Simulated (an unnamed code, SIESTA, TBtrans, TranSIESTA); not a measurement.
# Rh(111) with the stacking steps - -: electron transport

Which level of theory is enough for the transmission of Rh(111) with the stacking steps - -? The current runs along the third cell vector; the first and last atoms are layers of the leads.

Main program and level: SIESTA 5.4.2, TranSIESTA 5.4.2, TBtrans 5.4.2 and the unnamed code; PBE, numerical atomic orbitals (DZP), PseudoDojo norm-conserving files converted to PSML; other levels are named step by step, in the first sound run; inputs show where later runs differ.

### Step 1. Starting point

The cell holds 16 atoms: 16 Rh. Its edges and angles: a = 2.708 Å, b = 2.708 Å, c = 35.380 Å, α = 90.0°, β = 90.0°, γ = 60.0°. Regions: left electrode layer, 3 atoms (3 Rh); scattering region, 10 atoms (10 Rh); right electrode layer, 3 atoms (3 Rh). The structure's axis is c.

Structure file:

```
Rh
1.0
     2.70822    0.00000    0.00000
     1.35411    2.34539    0.00000
     0.00000    0.00000   35.38002
Rh
16
Direct
  0.00000 0.00000 0.03125
  0.33333 0.33333 0.09375
  0.66667 0.66667 0.15625
  0.00000 0.00000 0.21875
  0.33333 0.33333 0.28125
  0.66667 0.66667 0.34375
  0.33333 0.33333 0.40625
  0.00000 0.00000 0.46875
  0.33333 0.33333 0.53125
  0.66667 0.66667 0.59375
  0.00000 0.00000 0.65625
  0.33333 0.33333 0.71875
  0.66667 0.66667 0.78125
  0.00000 0.00000 0.84375
  0.33333 0.33333 0.90625
  0.66667 0.66667 0.96875
```

### Step 2. Bulk run of the lead

The half-infinite leads enter through self-energies, which come from the Hamiltonian of one bulk principal layer. This run also gives the lead's Fermi level, to which the junction is matched.

ELEC.fdf

```
SystemLabel ELEC
NumberOfAtoms 3
NumberOfSpecies 1
%block ChemicalSpeciesLabel
  1 45 Rh
%endblock ChemicalSpeciesLabel
LatticeConstant 1.0 Ang
%block LatticeVectors
  2.708219 0.000000 0.000000
  1.354109 2.345386 0.000000
  0.000000 0.000000 6.633755
%endblock LatticeVectors
AtomicCoordinatesFormat Ang
%block AtomicCoordinatesAndAtomicSpecies
  0.000000 0.000000 1.105626 1
  1.354109 0.781795 3.316877 1
  2.708219 1.563591 5.528129 1
%endblock AtomicCoordinatesAndAtomicSpecies
XC.Functional GGA
XC.Authors PBE
PAO.BasisSize DZP
PAO.EnergyShift 0.01 Ry
PAO.SplitNorm 0.15
Mesh.Cutoff 300 Ry
ElectronicTemperature 300 K
Spin non-polarized
MaxSCFIterations 200
SCF.MustConverge true
SCF.DM.Tolerance 0.0001
SCF.H.Tolerance 0.001 eV
SCF.Mixer.Method Pulay
SCF.Mixer.Weight 0.05
SCF.Mixer.History 10
WriteMullikenPop 1
%block kgrid.MonkhorstPack
  10 0 0 0.0
  0 10 0 0.0
  0 0 14 0.0
%endblock kgrid.MonkhorstPack
Diag.ParallelOverK true
TS.HS.Save true
TS.DE.Save true
```

On the command line:

```bash
> OMP_NUM_THREADS=1 mpirun -n 4 siesta ELEC.fdf > dzp.lead.out
```

The program printed:

```text
[set-up: chosen lines alone; mixer, timer, moment and ruler lines and repeats of a warning are left out throughout]
                           *  WELCOME TO SIESTA  *
reinit: Reading from file ELEC.fdf
reinit: System Label: ELEC
Semicore shell(s) with  8 electrons included in the valence for Rh
%block PAO.Basis                 # Define Basis set
# WARNING: This information might be incomplete!
Rh                    5                    # Species label, number of l-shells
 n=4   0   1                         # n, l, Nzeta
   2.635
   1.000
 n=5   0   2                         # n, l, Nzeta
   7.297      5.403
   1.000      1.000
 n=4   1   1                         # n, l, Nzeta
   2.985
   1.000
 n=5   1   1                         # n, l, Nzeta
   7.297
   1.000
 n=4   2   2                         # n, l, Nzeta
   4.772      3.173
   1.000      1.000
%endblock PAO.Basis
siesta: System type = bulk
initatomlists: Number of atoms, orbitals, and projectors:      3    57    54
redata: Spin configuration                          = none
redata: Mesh Cutoff                                 =   300.0000 Ry
redata: Max. number of SCF Iter                     =      200
Total number of electrons:    51.000000
siesta: k-grid: Number of k-points = 760
Attempting to read DM from file... Failed...
InitMesh: MESH = 30 x 30 x 72 = 64800
InitMesh: Mesh cutoff (required, used) =   300.000   325.573 Ry
[...]
iscf     Eharris(eV)        E_KS(eV)     FreeEng(eV)     dDmax    Ef(eV) dHmax(eV)
   scf:    1    -9536.334868    -9563.842358    -9563.849145  0.559254 -0.648019  9.566516
   scf:    2    -9567.253919    -9565.577622    -9565.584990  0.073238 -0.929451  8.491015
   scf:    3    -9574.593827    -9571.984480    -9571.993461  0.518503 -3.214007  0.125764
   scf:    4    -9571.987382    -9571.987808    -9571.996685  0.014478 -3.147985  0.137288
   scf:    5    -9571.989021    -9571.988486    -9571.997355  0.004695 -3.218385  0.022089
   scf:    6    -9571.988546    -9571.988521    -9571.997395  0.000928 -3.219198  0.011329
   scf:    7    -9571.988513    -9571.988519    -9571.997402  0.000516 -3.223856  0.000769
   scf:    8    -9571.988502    -9571.988511    -9571.997399  0.000321 -3.226416  0.005900
   scf:    9    -9571.988524    -9571.988518    -9571.997402  0.000343 -3.224550  0.000084
mix: Pulay -- inversion failed, > SVD [rank/size] 3 / 8
   scf:   10    -9571.988519    -9571.988518    -9571.997402  0.000008 -3.224629  0.000134
SCF Convergence by DM+H criterion
max |DM_out - DM_in|         :     0.0000082676
max |H_out - H_in|      (eV) :     0.0001336994
SCF cycle converged after 10 iterations
[...]
siesta: E_KS(eV) =            -9571.9885
[...]
Max    0.000007    constrained
[...]
siesta: Final energy (eV):
siesta:  Band Struct. =   -1559.755753
siesta:       Kinetic =    3160.759350
siesta:       Hartree =    1565.906330
siesta:         Edftu =       0.000000
siesta:       Eso     =       0.000000
siesta:    Ext. field =       0.000000
siesta:         Exch. =   -1450.779337
siesta:         Corr. =     -92.294585
siesta:     Bulk bias =       0.000000
siesta:   Exch.-corr. =   -1543.073922
siesta:  Ion-electron =   -6573.194441
siesta:       Ion-ion =   -6182.385835
siesta:       Ekinion =       0.000000
siesta: D3 dispersion =       0.000000
siesta:         Total =   -9571.988518
siesta:         Fermi =      -3.224629
[...]
WARNING: BASIS_ENTHALPY and BASIS_HARRIS_ENTHALPY files are deprecated. They will be removed in future releases.
[...]
Mulliken Atomic Populations:
Atom #   charge [q] valence [e]  Species
     1     0.000000   17.000000  Rh
     2     0.000000   17.000000  Rh
     3    -0.000000   17.000000  Rh
--------------------
 Total     0.000000
[...]
Job completed
Job completed
```

Wall time 12 s (4 MPI ranks of Arm Neoverse V1, shared host); peak memory 0.68 GiB.

This step gave:

* free energy: -9571.9974 eV
* Fermi energy: -3.225 eV
* orbitals: 57
* largest coupling past the next principal layer: 0 eV

SIESTA lists orbital radii in bohr. The longest on the lead's atoms, 7.30 bohr, is 3.86 Å, so two such orbitals overlap up to 7.72 Å; the nearest atoms of layers two apart are 8.98 Å apart. The projectors of the pseudopotentials let the Hamiltonian reach a little farther than the overlap.

The open system couples each principal layer to its neighbours alone. The stored Hamiltonian has no element past the next layer.

### Step 3. Self-consistent junction, 0 V, case PBE, DZP

This step: PBE, numerical atomic orbitals (DZP), PseudoDojo norm-conserving files converted to PSML; open system by non-equilibrium Green functions (TranSIESTA 5.4.2).

Now the junction itself. A periodic cycle gives a start, then the density is found from Green functions with open boundaries, summed on a complex contour that starts below the deepest valence shell.

DEV.fdf

```
SystemLabel DEV
NumberOfAtoms 16
NumberOfSpecies 1
%block ChemicalSpeciesLabel
  1 45 Rh
%endblock ChemicalSpeciesLabel
LatticeConstant 1.0 Ang
%block LatticeVectors
  2.708219 0.000000 0.000000
  1.354109 2.345386 0.000000
  0.000000 0.000000 35.380024
%endblock LatticeVectors
AtomicCoordinatesFormat Ang
%block AtomicCoordinatesAndAtomicSpecies
  0.000000 0.000000 1.105626 1
  1.354109 0.781795 3.316877 1
  2.708219 1.563591 5.528129 1
  0.000000 0.000000 7.739380 1
  1.354109 0.781795 9.950632 1
  2.708219 1.563591 12.161883 1
  1.354109 0.781795 14.373135 1
  0.000000 0.000000 16.584386 1
  1.354109 0.781795 18.795638 1
  2.708219 1.563591 21.006890 1
  0.000000 0.000000 23.218141 1
  1.354109 0.781795 25.429393 1
  2.708219 1.563591 27.640644 1
  0.000000 0.000000 29.851896 1
  1.354109 0.781795 32.063147 1
  2.708219 1.563591 34.274399 1
%endblock AtomicCoordinatesAndAtomicSpecies
XC.Functional GGA
XC.Authors PBE
PAO.BasisSize DZP
PAO.EnergyShift 0.01 Ry
PAO.SplitNorm 0.15
Mesh.Cutoff 300 Ry
ElectronicTemperature 300 K
Spin non-polarized
MaxSCFIterations 200
SCF.MustConverge true
SCF.DM.Tolerance 0.002
SCF.H.Tolerance 0.03 eV
TS.SCF.DM.Tolerance 0.0001
TS.SCF.H.Tolerance 2.205e-04 Ry
SCF.Mixer.Method Pulay
SCF.Mixer.Weight 0.05
SCF.Mixer.History 10
WriteMullikenPop 1
%block kgrid.MonkhorstPack
  10 0 0 0.0
  0 10 0 0.0
  0 0 2 0.0
%endblock kgrid.MonkhorstPack
%block TS.Elecs
  Left
  Right
%endblock TS.Elecs
%block TS.Elec.Left
  HS ELEC.TSHS
  DM-init bulk
  chemical-potential Left
  semi-inf-direction -A3
  electrode-position 1
  bulk true
  Eta 0.0001 eV
  Out-of-core true
  tbt.Out-of-core false
%endblock TS.Elec.Left
%block TS.Elec.Right
  HS ELEC.TSHS
  DM-init bulk
  chemical-potential Right
  semi-inf-direction +A3
  electrode-position end -1
  bulk true
  Eta 0.0001 eV
  Out-of-core true
  tbt.Out-of-core false
%endblock TS.Elec.Right
%block TS.ChemPots
  Left
  Right
%endblock TS.ChemPots
%block TS.ChemPot.Left
  mu V/2
  contour.eq
    begin
      C-Left
      T-Left
    end
%endblock TS.ChemPot.Left
%block TS.Contour.C-Left
  part circle
  from -100.0 eV + V/2 to -10 kT + V/2
  points 40
  method g-legendre
%endblock TS.Contour.C-Left
%block TS.Contour.T-Left
  part tail
  from prev to inf
  points 10
  method g-fermi
%endblock TS.Contour.T-Left
%block TS.ChemPot.Right
  mu -V/2
  contour.eq
    begin
      C-Right
      T-Right
    end
%endblock TS.ChemPot.Right
%block TS.Contour.C-Right
  part circle
  from -100.0 eV - V/2 to -10 kT - V/2
  points 40
  method g-legendre
%endblock TS.Contour.C-Right
%block TS.Contour.T-Right
  part tail
  from prev to inf
  points 10
  method g-fermi
%endblock TS.Contour.T-Right
TS.Elecs.Neglect.Principal true
TS.Contours.Eq.Pole 2.5 eV
%block TS.Contours.nEq
  neq
%endblock TS.Contours.nEq
%block TS.Contour.nEq.neq
  part line
  from -|V|/2 - 5 kT to |V|/2 + 5 kT
  delta 0.02 eV
  method mid-rule
%endblock TS.Contour.nEq.neq
Diag.ParallelOverK true
SaveElectrostaticPotential true
DM.UseSaveDM true
SolutionMethod transiesta
TS.Voltage 0 eV
TS.SCF.dQ.Converge false
TS.Contours.nEq.Eta 0.005 eV
```

On the command line:

```bash
> OMP_NUM_THREADS=1 mpirun -n 4 siesta DEV.fdf > dzp.scf0.out
```

The program printed:

```text
[set-up: chosen lines alone; mixer, timer, moment and ruler lines and repeats of a warning are left out throughout]
                           *  WELCOME TO SIESTA  *
reinit: Reading from file DEV.fdf
reinit: System Label: DEV
Semicore shell(s) with  8 electrons included in the valence for Rh
# WARNING: This information might be incomplete!
siesta: System type = bulk
initatomlists: Number of atoms, orbitals, and projectors:     16   304   288
redata: Spin configuration                          = none
redata: Mesh Cutoff                                 =   300.0000 Ry
redata: Max. number of SCF Iter                     =      200
Total number of electrons:   272.000000
siesta: k-grid: Number of k-points = 116
Electrode: Left has very few k-points in the semi-infinite direction, at least 20 is recommended.
ts: Voltage                                         =    0.0000 Volts
ts: Electronic temperature                          =  300.000000 K
ts: Solution method                                 =    BTD
ts:           >> Electrodes <<
ts: >> Left
ts:   Semi-infinite direction for electrode         = negative wrt. E3
ts:   Chemical shift                                =    0.000000 eV
ts:   Electronic temperature                        =  300.000000 K
ts:   Bulk H, S in electrode region                 =    T
ts: >> Right
ts:   Semi-infinite direction for electrode         = positive wrt. E3
ts:   Chemical shift                                =    0.000000 eV
ts:   Electronic temperature                        =  300.000000 K
ts:   Bulk H, S in electrode region                 =    T
ts:            >> Residual contour <<
ts:    Number of poles                              =   16
ts:          >> Equilibrium contour <<
 Left principal cell is perfect!
 Right principal cell is perfect!
Attempting to read DM, EDM from TSDE file... Failed...
Attempting to read DM from file... Failed...
transiesta: Initialization run using siesta
InitMesh: MESH = 30 x 30 x 384 = 345600
InitMesh: Mesh cutoff (required, used) =   300.000   325.573 Ry
[...]
iscf     Eharris(eV)        E_KS(eV)     FreeEng(eV)     dDmax    Ef(eV) dHmax(eV)
   scf:    1   -50859.481436   -51006.808611   -51006.845794  0.580851 -0.633558 23.294177
   scf:    2   -50555.877179   -50864.633104   -50864.676145  0.170974 -1.291701227.208334
   scf:    3   -50587.579589   -50942.770669   -50942.808767  0.233911 -0.940568168.772019
   scf:    4   -50942.317236   -50942.587226   -50942.625273  0.009681 -0.918615167.164069
   scf:    5   -51055.285753   -51028.145949   -51028.200102  0.505837 -3.877847 78.999753
   scf:    6   -51050.888848   -51044.011941   -51044.066586  0.114425 -4.393139 27.744655
   scf:    7   -51049.004760   -51046.786108   -51046.840033  0.017610 -4.370971 20.929071
   scf:    8   -51048.330691   -51047.598365   -51047.652171  0.004087 -4.381268 17.675673
   scf:    9   -51045.435846   -51049.767742   -51049.820335  0.068130 -4.324395  5.364040
   scf:   10   -51050.151168   -51049.967694   -51050.020218  0.003095 -4.326716  4.993965
   scf:   11   -51050.497986   -51050.508879   -51050.561310  0.018309 -4.335666  1.715326
   scf:   12   -51050.505114   -51050.510819   -51050.563276  0.001617 -4.338351  1.309584
   scf:   13   -51050.451064   -51050.509998   -51050.562691  0.004118 -4.356450  2.508467
   scf:   14   -51050.529033   -51050.526468   -51050.579089  0.002384 -4.353422  0.670089
   scf:   15   -51050.528352   -51050.527850   -51050.580526  0.003468 -4.372350  0.489230
   scf:   16   -51050.513657   -51050.524584   -51050.577217  0.001556 -4.370144  1.528730
   scf:   17   -51050.531465   -51050.529672   -51050.582384  0.002927 -4.392805  0.394964
   scf:   18   -51050.530266   -51050.530188   -51050.582927  0.001860 -4.409127  0.049062
   scf:   19   -51050.530175   -51050.530185   -51050.582927  0.000341 -4.413537  0.034147
   scf:   20   -51050.530198   -51050.530193   -51050.582929  0.000162 -4.414397  0.061369
   scf:   21   -51050.530267   -51050.530236   -51050.582952  0.000692 -4.412722  0.020328
SCF Convergence by DM+H criterion
max |DM_out - DM_in|         :     0.0006921374
max |H_out - H_in|      (eV) :     0.0203279454
SCF cycle converged after 21 iterations
[...]
*  WELCOME TO TRANSIESTA  *
[...]
transiesta: Initializing bulk DM in electrodes.
[...]
transiesta: Charge distribution, target =    272.00000
Total charge                  [Q]  :    272.00133
Device                        [D]  :    169.49347
Left                          [E1] :    50.49311
Left                 / device [C1] :     0.50766
Right                         [E2] :    50.49311
Right                / device [C2] :     0.50709
Other                         [O]  :      0.50689
Excess charge                [dQ]  :  1.32932E-03
ts-q:         D        E1        C1        E2        C2         dQ
ts-q:   169.429    50.493     0.474    50.493     0.542 -0.616E-01
[...]
iscf     Eharris(eV)        E_KS(eV)     FreeEng(eV)     dDmax    Ef(eV) dHmax(eV)
ts-scf:    1   -58518.732230   -58521.105813   -58521.105813  0.016438 -4.412722 11.440041
[... further lines left out ...]
ts-q:   169.491    50.493     0.508    50.493     0.508 -0.527E-03
ts-scf:   24   -58522.387439   -58522.377603   -58522.377603  0.000485 -4.412722  0.024038
ts-q:   169.491    50.493     0.508    50.493     0.507 -0.504E-03
ts-scf:   25   -58522.372904   -58522.375240   -58522.375240  0.000561 -4.412722  0.023087
ts-q:   169.491    50.493     0.508    50.493     0.507 -0.489E-03
ts-scf:   26   -58522.357426   -58522.366325   -58522.366325  0.000363 -4.412722  0.018147
ts-q:   169.491    50.493     0.508    50.493     0.507 -0.371E-03
ts-scf:   27   -58522.367141   -58522.366664   -58522.366664  0.000703 -4.412722  0.008281
ts-q:   169.491    50.493     0.508    50.493     0.507 -0.242E-03
ts-scf:   28   -58522.390479   -58522.378494   -58522.378494  0.000228 -4.412722  0.013098
ts-q:   169.491    50.493     0.508    50.493     0.507 -0.298E-03
ts-scf:   29   -58522.370621   -58522.374592   -58522.374592  0.000124 -4.412722  0.006294
ts-q:   169.491    50.493     0.508    50.493     0.507 -0.204E-03
ts-scf:   30   -58522.386873   -58522.380676   -58522.380676  0.000069 -4.412722  0.006111
ts-q:   169.491    50.493     0.508    50.493     0.507 -0.301E-03
ts-scf:   31   -58522.371955   -58522.376373   -58522.376373  0.000113 -4.412722  0.004594
ts-q:   169.492    50.493     0.508    50.493     0.507 -0.191E-03
ts-scf:   32   -58522.392234   -58522.384238   -58522.384238  0.000229 -4.412722  0.003540
ts-q:   169.492    50.493     0.508    50.493     0.507 -0.559E-04
ts-scf:   33   -58522.399356   -58522.391717   -58522.391717  0.000387 -4.412722  0.003559
ts-q:   169.492    50.493     0.508    50.493     0.507 -0.791E-04
ts-scf:   34   -58522.381303   -58522.386524   -58522.386524  0.000144 -4.412722  0.002278
ts-q:   169.492    50.493     0.508    50.493     0.507 -0.819E-04
ts-scf:   35   -58522.387204   -58522.386865   -58522.386865  0.000053 -4.412722  0.001674
SCF Convergence by DM+H criterion
max |DM_out - DM_in|         :     0.0000530433
max |H_out - H_in|      (eV) :     0.0016739205
     Q(TS) - Q(dev)          :    -0.0000818958
SCF cycle converged after 35 iterations
[...]
siesta: E_KS(eV) =           -51050.5445
[...]
Max    0.128783    constrained
[...]
Max    0.128783    constrained
[...]
transiesta: Charge distribution, target =    272.00000
Total charge                  [Q]  :    271.99992
Device                        [D]  :    169.49161
Left                          [E1] :    50.49311
Left                 / device [C1] :     0.50808
Right                         [E2] :    50.49311
Right                / device [C2] :     0.50712
Other                         [O]  :      0.50689
Excess charge                [dQ]  : -8.18958E-05
[...]
siesta: Final energy (eV):
siesta:  Band Struct. =   -8644.047601
siesta:       Kinetic =   16858.045080
siesta:       Hartree =    8026.310624
siesta:         Edftu =       0.000000
siesta:       Eso     =       0.000000
siesta:    Ext. field =       0.000000
siesta:         Exch. =   -7737.533664
siesta:         Corr. =    -492.242433
siesta:     Bulk bias =       0.000000
siesta:   Exch.-corr. =   -8229.776097
siesta:  Ion-electron =  -34732.595982
siesta:       Ion-ion =  -32972.528098
siesta:       Ekinion =       0.000000
siesta: D3 dispersion =       0.000000
siesta:         Total =  -51050.544473
ts:         E-dN  =       0.000000
ts:     Band Stru =   -5412.068212
ts:       Kinetic =   10542.301072
ts:      Ion-elec =  -35888.694367
ts:         Total =  -58522.386865
siesta:         Fermi =      -4.412722
siesta: Atomic forces (eV/Ang):
siesta:      1    0.000000    0.000000    0.000097
siesta:      2    0.000002    0.000001   -0.064024
siesta:      3   -0.000001   -0.000001   -0.071118
siesta:      4   -0.000005   -0.000003    0.012828
siesta:      5    0.000005    0.000003   -0.128783
siesta:      6   -0.000096   -0.000057    0.071500
siesta:      7    0.000001    0.000001    0.000160
siesta:      8    0.000092    0.000054   -0.071041
siesta:      9   -0.000003   -0.000001    0.128487
siesta:     10    0.000004    0.000002   -0.057622
siesta:     11   -0.000005   -0.000003   -0.000677
siesta:     12    0.000000    0.000001    0.001589
siesta:     13    0.000001    0.000000    0.010386
siesta:     14    0.000003    0.000001    0.111501
siesta:     15    0.000001    0.000001    0.056547
siesta:     16   -0.000001   -0.000001    0.000170
siesta: ----------------------------------------
siesta:    Tot   -0.000001   -0.000001    0.000000
[...]
WARNING: BASIS_ENTHALPY and BASIS_HARRIS_ENTHALPY files are deprecated. They will be removed in future releases.
[...]
Mulliken Atomic Populations:
Atom #   charge [q] valence [e]  Species
     1    -0.000000   17.000000  Rh
     2     0.000081   16.999919  Rh
     3    -0.000676   17.000676  Rh
     4     0.000185   16.999815  Rh
     5     0.005033   16.994967  Rh
     6    -0.008797   17.008797  Rh
     7     0.008420   16.991580  Rh
     8    -0.008776   17.008776  Rh
     9     0.005094   16.994906  Rh
    10    -0.001130   17.001130  Rh
    11     0.000466   16.999534  Rh
    12     0.000265   16.999735  Rh
    13     0.000032   16.999968  Rh
    14    -0.000144   17.000144  Rh
    15     0.000028   16.999972  Rh
    16    -0.000000   17.000000  Rh
--------------------
 Total     0.000082
[...]
Job completed
Job completed
```

Run time: 5.6 min. Hardware: 4 MPI ranks; peak memory 0.98 GiB.

This step gave:

```yaml
orbitals: 304
excess_charge_of_the_open_region: -8.19e-5 e
```

The open region is not held to a fixed charge; it ends 8.2e-5 electron under neutrality, which is small.

[end of part 1 of 4]

[Logs are printed without paths, hosts, clocks, repeated set-up lines and the standing remarks that a program may print on its own settings, such as how far it seeks lower states.]

[Hosts, paths, dates, database ids (printed as entryN), source tags and the programs' standing remarks are cut or masked in the printed files.]

[The hand estimate by Mott's formula is printed only where it lies within 25 % of the full integral.]
